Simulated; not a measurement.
## Σ7 (111) twist boundary in a CdSe-CdTe solid solution (84 atoms): a reference run and its variants

The cell holds 84 atoms: 42 Cd, 27 Se and 15 Te. Cell: a = 11.631 Å, b = 11.631 Å, c = 21.369 Å, α = 90.0°, β = 90.0°, γ = 60.0°. It derives from CdSe and CdTe. Zinc-blende CdSe lattice (a = 6.2172 Å, the value set for the mixture); two grains turned against each other by 81.79 deg about [111]; 1 x 1 coincidence cells, 1 lattice periods a grain, two boundaries a cell, upper grain shifted by [0.351, 0.277] of the boundary cell and opened by 0 Å, no atom removed; 15 of 42 Se sites given to Te at random (lattice constant by Vegard's rule between CdSe and CdTe); annealed from 300 K for 3 ps and minimised with a classical potential (one cell length free). Regions: lower grain, 42 atoms (21 Cd, 13 Se and 8 Te); upper grain, 42 atoms (21 Cd, 7 Te and 14 Se).

Geometry: as built.

Reference run: Kohn-Sham DFT, PBE, PAW (set soft_2), plane waves, cutoff 420 eV, Γ point, fermi-dirac smearing of 0.025 eV.

| Item | Value |
| --- | --- |
| r.m.s. force component | 0.1663 eV/Å |
| pressure | 2.821 GPa |
| gap (highest filled to lowest empty level) | 0.1694 eV |
| SCF cycles | 10 |
| time | 2.4 min on 8 threads of Arm Neoverse V2, shared host |

Variants, in no order:
A. dispersion D4
B. support functions medium
C. functional LDA
D. cutoff 500 eV
E. cutoff 300 eV

**Question.** Rank the variants by how far their forces lie from the reference's, least first.

D, B, E, A, C.

```
                    variant  Δ force, r.m.s. (meV/Å)  share of r.m.s. force (%)
           D. cutoff 500 eV                    0.129                     0.0777
B. support functions medium                    0.633                      0.381
           E. cutoff 300 eV                     2.84                       1.71
           A. dispersion D4                     4.39                       2.64
          C. functional LDA                     67.2                       40.4
```

[Logs are printed without paths, hosts, clocks, repeated set-up lines and the standing remarks that a program may print on its own settings, such as how far it seeks lower states.]

[Hosts, paths, dates, database ids (printed as entryN), source tags and the programs' standing remarks are cut or masked in the printed files.]
